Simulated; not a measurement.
# Photoemission of Si(111) with OH on 25 % of the top atoms and H on the rest, oxygen in 3 back bonds, part 4 of 4

Aim: core-level components, unfolded bands and work function of Si(111) with OH on 25 % of the top atoms and H on the rest, oxygen in 3 back bonds.

unnamed code; DFT, PBE, plane-wave PAW, scalar-relativistic; PAW set soft_1 (the session's first sound run).

So far. Step 3 (Bands by layer): The largest force component on a free atom is 0.017 eV/Å, so the atoms are at rest for these settings too.

### 9. Other settings

This step: DFT, PBE, plane-wave PAW, default files, scalar-relativistic; changed: scf.n_extra_bands = 16, basis.xc_grid = 1, hamiltonian.pseudopotentials = {"kind": "paw", "source": "jth"} (unnamed code).

System of this step: Si6H2O. The cell holds 36 atoms: 8 H, 4 O and 24 Si. Cell: a = 7.679 Å, b = 7.679 Å, c = 25.534 Å, α = 90.0°, β = 90.0°, γ = 60.0°. It derives from Si. How the cell was made: terminated face; group: OH; share of top atoms: 0.25; rest: H; oxygen in back bonds: 3; lower face: H. Regions: ad, 8 atoms (4 O and 4 H); L1, 4 atoms (4 Si); L2, 4 atoms (4 Si); L3, 4 atoms (4 Si); mid, 4 atoms (4 Si); rest, 12 atoms (8 Si and 4 H). Vacuum lies along c.

Some settings are changed to see whether the read-outs move.

input.yaml reads:

```yaml
crystal:
  lattice:
    - [7.6791796437, 0.0, 0.0]
    - [3.8395898218, 6.6503646517, 0.0]
    - [0.0, 0.0, 25.5337769138]
  atoms:
    - { symbol: H, position: [0.1108539049, 0.0004383528, 0.7274223249] }
    - { symbol: O, position: [-0.0017069618, 0.0039982613, 0.7093372354] }
    - { symbol: H, position: [0.4563586247, 0.0012372154, 0.6650080987] }
    - { symbol: H, position: [0.0037760495, 0.5300351698, 0.6653313942] }
    - { symbol: H, position: [0.5381082809, 0.4596730066, 0.665078189] }
    - { symbol: Si, position: [0.0038191778, -0.0023624065, 0.6456018994] }
    - { symbol: O, position: [1.0361652197, 0.1693833837, 0.6174965781] }
    - { symbol: O, position: [0.7933848596, 1.0273503429, 0.62309914] }
    - { symbol: O, position: [0.1781527465, 0.7889842124, 0.6198984775] }
    - { symbol: Si, position: [0.4468901778, 0.0021114424, 0.6060529716] }
    - { symbol: Si, position: [0.0054391452, 0.5458006642, 0.6066371143] }
    - { symbol: Si, position: [0.5508957536, 0.4429152454, 0.6063777164] }
    - { symbol: Si, position: [0.8670005489, 0.3551116428, 0.578134192] }
    - { symbol: Si, position: [0.334212912, 0.3311378451, 0.5757280927] }
    - { symbol: Si, position: [0.7784121187, 0.8651128802, 0.5803344597] }
    - { symbol: Si, position: [0.3589960472, 0.7729518688, 0.5784427736] }
    - { symbol: Si, position: [0.8460567289, 0.3303249167, 0.4858433935] }
    - { symbol: Si, position: [0.3333934865, 0.3330014937, 0.4840736921] }
    - { symbol: Si, position: [0.8243997371, 0.8474861083, 0.487241426] }
    - { symbol: Si, position: [0.329537483, 0.8232267109, 0.4861477817] }
    - { symbol: Si, position: [0.1751512901, 0.1574506119, 0.4539557664] }
    - { symbol: Si, position: [0.6671654857, 0.1749675214, 0.4539925723] }
    - { symbol: Si, position: [0.1572925315, 0.6669567454, 0.4540107862] }
    - { symbol: Si, position: [0.6669466942, 0.6679093156, 0.4559474723] }
    - { symbol: Si, position: [0.166666667, 0.166666667, 0.36202059] }
    - { symbol: Si, position: [0.666666667, 0.166666667, 0.36202059] }
    - { symbol: Si, position: [0.166666667, 0.666666667, 0.36202059] }
    - { symbol: Si, position: [0.666666667, 0.666666667, 0.36202059] }
    - { symbol: Si, position: [0.0, 0.0, 0.331325837] }
    - { symbol: Si, position: [0.5, 0.0, 0.331325837] }
    - { symbol: Si, position: [0.0, 0.5, 0.331325837] }
    - { symbol: Si, position: [0.5, 0.5, 0.331325837] }
    - { symbol: H, position: [0.0, 0.0, 0.274146673] }
    - { symbol: H, position: [0.5, 0.0, 0.274146673] }
    - { symbol: H, position: [0.0, 0.5, 0.274146673] }
    - { symbol: H, position: [0.5, 0.5, 0.274146673] }
kpoints:
  mp_grid: { grid: [3, 3, 1] }
scf:
  occupations: { method: fermi_dirac, width: 0.02 }
  n_extra_bands: 16
hamiltonian:
  xc: pbe
  pseudopotentials: { kind: paw, source: jth }
output:
  forces: true
  write_potential: true
  volumetric_format: []
  dos:
    projected:
      site_lists:
        adsorbate: [1, 0, 6, 7, 8, 2, 3, 4]
        layer_1: [5, 9, 10, 11]
        layer_2: [12, 13, 14, 15]
        layer_3: [16, 17, 18, 19]
        middle: [20, 21, 22, 23]
        other_layers: [24, 25, 26, 27, 28, 29, 30, 31, 32, 33, 34, 35]
    de: 0.05
    e_range: [-30, 12]
    method: { smearing: { sigma: 0.12, scheme: gaussian } }
efield:
  axis: 3
  dipole_correction: true
basis:
  xc_grid: 1
```

Run with:

```sh
> dft run input.yaml --threads 4 --pin off --max-ram 11264MiB --backend cpu --events-out ev --progress --plain --runs-dir out
```

Numbers of over 12 decimals in the logs are rounded to 6 here.

What it wrote:

```text
Warning: <dir> the checks of this H dataset prove no rule for summing its radial tables, as where they were carried onto another mesh than they were made on, and Gregory's rule is taken, under which a leading mesh point left out moves its sums only by what lay on the interval it spanned. That does not make them correct, and they differ from Quantum ESPRESSO's on this file; a re-export a fraction of a mesh step off can move them. hamiltonian.pseudopotentials.radial_quadrature: simpson_from_first_knot sums it by `pw.x`'s rule; on a PAW file no value gives `pw.x`'s numbers. What more to know: hamiltonian.pseudopotentials.radial_quadrature, in the input reference
Warning: <dir> the checks of this O dataset prove no rule for summing its radial tables, as where they were carried onto another mesh than they were made on, and Gregory's rule is taken, under which a leading mesh point left out moves its sums only by what lay on the interval it spanned. That does not make them correct, and they differ from Quantum ESPRESSO's on this file; a re-export a fraction of a mesh step off can move them. hamiltonian.pseudopotentials.radial_quadrature: simpson_from_first_knot sums it by `pw.x`'s rule; on a PAW file no value gives `pw.x`'s numbers. What more to know: hamiltonian.pseudopotentials.radial_quadrature, in the input reference
Warning: <dir> the checks of this Si dataset prove no rule for summing its radial tables, as where they were carried onto another mesh than they were made on, and Gregory's rule is taken, under which a leading mesh point left out moves its sums only by what lay on the interval it spanned. That does not make them correct, and they differ from Quantum ESPRESSO's on this file; a re-export a fraction of a mesh step off can move them. hamiltonian.pseudopotentials.radial_quadrature: simpson_from_first_knot sums it by `pw.x`'s rule; on a PAW file no value gives `pw.x`'s numbers. What more to know: hamiltonian.pseudopotentials.radial_quadrature, in the input reference
[...]
Crystal: 36 atoms, lattice volume = 1303.993 Å³
Basis set: ecut = 1380 eV, 151853 PW (Γ)
Bands: 80, of which v1, the nominal top of the filled ones, is band 64 counted from 1 (63 counted from 0)
Symmetry: 1 space group operations
[...]
k-points: 5 of 9 (time reversal used)
[...]
SCF iter   1: F=—  HF=-17666.437812 eV  |F-HF|=—  |Δ(HF+E_count)|=         —  Δρ=5.49e-2  dr2=3.64e1  ethr=3.10e-3  p=-0.000 e·Å  D=-5.00e-9 V/Å  ΔV_dip=0.00 eV  dr2_dipole=4.98e-2  V_vac-E_F(+/−)=6.40/6.40 eV  ⟨swp⟩=11.4  Hψ=3355  notcnv=0  defer=11
[...]
SCF iter  12: F=-17656.031878 eV  HF=-17656.031878 eV  |F-HF|=3.22e-8  |Δ(HF+E_count)|=   6.66e-9  Δρ=1.22e-6  dr2=2.37e-8  ethr=7.81e-11  p=0.044 e·Å  D=6.15e-3 V/Å  ΔV_dip=-0.16 eV  dr2_dipole=3.37e-10  V_vac-E_F(+/−)=4.02/4.18 eV  ⟨swp⟩=37.0  Hψ=6674  notcnv=0
SCF 1 converged in 12 iterations: F = -17656.031878 eV  dr2 = 2.37e-8
[...]
SCF converged after 12 iterations
Free energy (F): -17656.031878 eV
[...]
Internal energy: -17656.031878 eV  (E = F + TS)
E sigma→0 (E₀):  -17656.031878 eV
Fermi energy:    0.205758 eV
Dipole field:    D = 0.006164 V/Å  (p = 0.044416 e·Å, saw-weighted, corrected)
Work function:   Φ+ = 4.0228 eV   Φ− = 4.1802 eV
[...]
--- Forces (eV/Å), atoms counted from 1 ---
  atom   1  H      0.02043410     0.00199777     0.03684963
  atom   2  O     -0.00099593    -0.00484491    -0.20906626
  atom   3  H     -0.00256942     0.00062876    -0.01959985
  atom   4  H      0.00079828     0.00187922    -0.02158644
  atom   5  H      0.00115576    -0.00259389    -0.02154450
  atom   6  Si    -0.03631794     0.00124681    -0.03907149
  atom   7  O     -0.13912909    -0.05316262     0.01399206
  atom   8  O      0.13445598    -0.09349529    -0.01016451
  atom   9  O      0.01872198     0.15064365     0.00517862
  atom  10  Si     0.00674102    -0.00339479     0.01327768
  atom  11  Si    -0.00497099    -0.00369279     0.01549785
  atom  12  Si    -0.00212731     0.00636102     0.01553075
  atom  13  Si     0.03611099    -0.06338575     0.05932630
  atom  14  Si     0.00052119     0.00081281     0.00079544
  atom  15  Si     0.03327543     0.05947397     0.06625951
  atom  16  Si    -0.06573786     0.00214379     0.06487375
  atom  17  Si     0.00194762    -0.00136463    -0.00079115
  atom  18  Si    -0.00042340    -0.00005438     0.00189465
  atom  19  Si     0.00140880     0.00180142    -0.00295677
  atom  20  Si    -0.00268503    -0.00049561    -0.00132997
  atom  21  Si    -0.00070705     0.00289810    -0.00028883
  atom  22  Si    -0.00159869    -0.00129256     0.00042773
  atom  23  Si     0.00317196    -0.00085294    -0.00018002
  atom  24  Si    -0.00054815    -0.00100639     0.00063948
  atom  25  Si     0.03207339    -0.14468895    -0.16935508
  atom  26  Si     0.09743768     0.07114033    -0.15959381
  atom  27  Si    -0.15469467     0.04505830    -0.15664858
  atom  28  Si     0.02496517     0.02862953     0.17531007
  atom  29  Si     0.00115697     0.00227135     0.78634754
  atom  30  Si    -0.05442792     0.03747083     0.83447863
  atom  31  Si     0.06403530     0.02964629     0.84268858
  atom  32  Si    -0.01164808    -0.06969660     0.86838361
  atom  33  H     -0.00007614    -0.00106258    -0.75091444
  atom  34  H      0.03837151    -0.01810561    -0.74780587
  atom  35  H     -0.03912634    -0.02625211    -0.74700022
  atom  36  H      0.00100037     0.04535159    -0.74397645
  max |Σ_I F_I| component: 1.22e-4 eV/Å
--- Band table (eV; the first three rows and the last of 5) ---
  k-point 0: bands = [... 60 lower, -0.8735, -0.8536, -0.4047, -0.3990, 0.7993, 0.9938, 1.0092, 1.0878, ... 12 higher]
  k-point 1: bands = [... 60 lower, -1.3724, -1.3095, -1.1046, -0.7653, 1.0340, 1.3917, 1.6353, 1.7985, ... 12 higher]
  k-point 2: bands = [... 60 lower, -1.3830, -1.3026, -1.1026, -0.7689, 1.0424, 1.3948, 1.6449, 1.8189, ... 12 higher]
  k-point 4: bands = [... 60 lower, -1.6839, -1.3495, -1.3183, -1.1696, 1.7196, 1.8621, 2.0462, 2.2550, ... 12 higher]
```

Wall time 6.4 min (4 threads of Intel Xeon at 2.50GHz (Skylake/Cascade Lake), shared host); peak memory 7.4 GiB; 23 min of CPU time.

Numbers from this step:

```yaml
free_energy: -17656.0319 eV
fermi_energy: 0.2058 eV
gap_on_the_k_mesh: 1.198 eV
share_of_occupied_states_in_no_projected_shell: 0.0118 of the occupied states in the window
ionisation_potential_upper_face: 4.628 eV
upper_vacuum_level_less_the_lowest_empty_level_kohn_sham_affinity: 3.429 eV
ionisation_potential_lower_face: 4.785 eV
```

This run's widths, added to any smearing of the DOS itself: Gaussian 0.1 eV, Lorentzian 0.1 eV plus 0.08 an eV of depth. Intensity against binding energy, zero at the valence-band maximum; values in % of the maximum within 13 eV:

```
binding energy (eV)  21.2 eV  40.8 eV  250 eV  1486.7 eV  5414.7 eV
                 -1     1.14     1.09    1.89       2.03       1.37
                  0     3.12     2.86    7.91       8.15       3.98
                  1     26.5     24.3    57.8       52.4       24.7
                  2     19.9     17.2    50.3       53.9       28.1
                  3     43.6     37.7    59.6       54.0       30.7
                  4     91.2     88.9    91.1       60.0       35.2
                  5     61.2     60.7    66.8       56.3       40.8
                  6     48.6     48.3    63.7       77.8       66.3
                  7     29.7     28.7    44.4       69.2       63.4
                  8     30.0     29.3    43.3       70.4       66.5
                  9     26.9     26.4    46.4       94.7       94.5
                 10     22.0     22.3    40.3       83.6       83.2
                 11     10.6     11.2    21.4       46.6       46.8
                 12        -     3.42    6.96       14.4       14.1
                 13        -     1.71    3.74       6.73       6.14
                 14        -     1.17    3.02       4.87       4.11
                 15        -    0.961    3.07       4.57       3.53
                 16        -    0.933    3.74       5.25       3.75
                 17        -     1.10    5.44       7.34       4.92
                 18        -     1.66    9.73       12.8       8.24
                 19        -     3.58    23.3       30.4       19.1
                 20        -     8.73    59.2       76.7       47.7
                 21        -     7.84    51.0       66.6       41.8
                 22        -     4.35    27.4       36.3       23.2
                 23        -     1.80    11.0       14.6       9.33
```

Spectra as before, but with a recipe of its own (widths, and in some runs the light), which changes peak heights and what is resolved: Gaussian 0.1 eV, Lorentzian 0.1 eV plus 0.08 times the binding energy, linear light, analyser at 54.7°, emission 45° from the normal, Fermi edge at 77 K; some photon energies differ too.

The two runs compared:

```csv
quantity,this run,base run,difference
"ionisation potential, upper face (eV)",4.6277,4.619,0.00870
upper vacuum level less the lowest empty level (Kohn–Sham affinity) (eV),3.4294,3.4361,-0.00670
gap on the k-mesh (eV),1.1983,1.1829,0.0154
```

The ionisation potential, upper vacuum level less the lowest empty level (Kohn–Sham affinity) and gap on the k-mesh move by 0.02 eV at most against the base run, so this change doesn't matter for them.

### 10. Outcome

```yaml
ionisation_potential: 4.62 eV (upper face; lower face 4.79 eV)
electron_affinity_kohn_sham: 3.44 eV (slab's lowest empty level against the upper vacuum)
si_core_shifts_among_the_listed_atoms_from_the_last_listed_one: -0.02 to +3.61 eV
```

In words: The valence top of Si(111) with OH on 25 % of the top atoms and H on the rest, oxygen in 3 back bonds lies 4.62 eV (upper face; lower face 4.79 eV) below the vacuum and the lowest empty level 3.44 eV below the vacuum of the upper face. Only the strongest levels a point were stored, too few to count surface states. The upper face's value lies 0.17 eV below that of the hydrogen-covered lower face; the difference is the dipole step of the groups. Core shifts by the Z+1 route: Si -0.02 to +3.61 eV. Among the sites run, the most bound Si 2p level is that of Si6 (layer 1), bonded to 4 O; the least bound, 3.62 eV shallower, that of Si12 (layer 1), bonded to 3 Si and 1 H. That is the order that electronegative neighbours give as a rule, though screening of the hole enters too. With the next element in place the extra electron enters the lowest empty band of the cell, and its attraction to the stand-in enters the order. At 21.2 eV the valence spectrum has its highest listed peaks within 10.8 eV at 3.6 eV (O 2p), 4.4 eV (O 2p), 5.1 eV (O 2p), 5.8 eV (O 2p) and 7.5 eV (O 2p). At 1486.7 eV the valence spectrum has its highest listed peaks within 13 eV at 5.9 eV (Si 3s), 6.5 eV (Si 3s), 9.1 eV (Si 3s), 9.6 eV (Si 3s) and 10.6 eV (Si 3s), and the deeper O 2s line at 20.1 eV is higher still. The shell named is the one with most of the intensity, cross sections included, not always the one with most states there. In the main run, from 1486.7 eV towards hard X-rays the Si 3s share grows by 19 points, as its cross section falls more slowly with photon energy than those of the shells it gains on. The spectra rest on a 3×3×1 mesh, so closely spaced maxima can be ripples of the mesh. The slab's own atoms span 8.0 Å, so bulk bands appear as a few quantum-well levels, and states of the two faces can mix. The affinity uses the Kohn–Sham gap, which is too small, so the true affinity is lower and the true ionisation potential usually higher.

[Logs are printed without paths, hosts, clocks, repeated set-up lines and the standing remarks that a program may print on its own settings, such as how far it seeks lower states.]

[Hosts, paths, dates, database ids (printed as entryN), source tags and the programs' standing remarks are cut or masked in the printed files.]

[Maps of the electrostatic potential energy from the unnamed code leave out the sawtooth potential of an applied field or a dipole correction, so their vacuum need not be flat; work functions include it.]
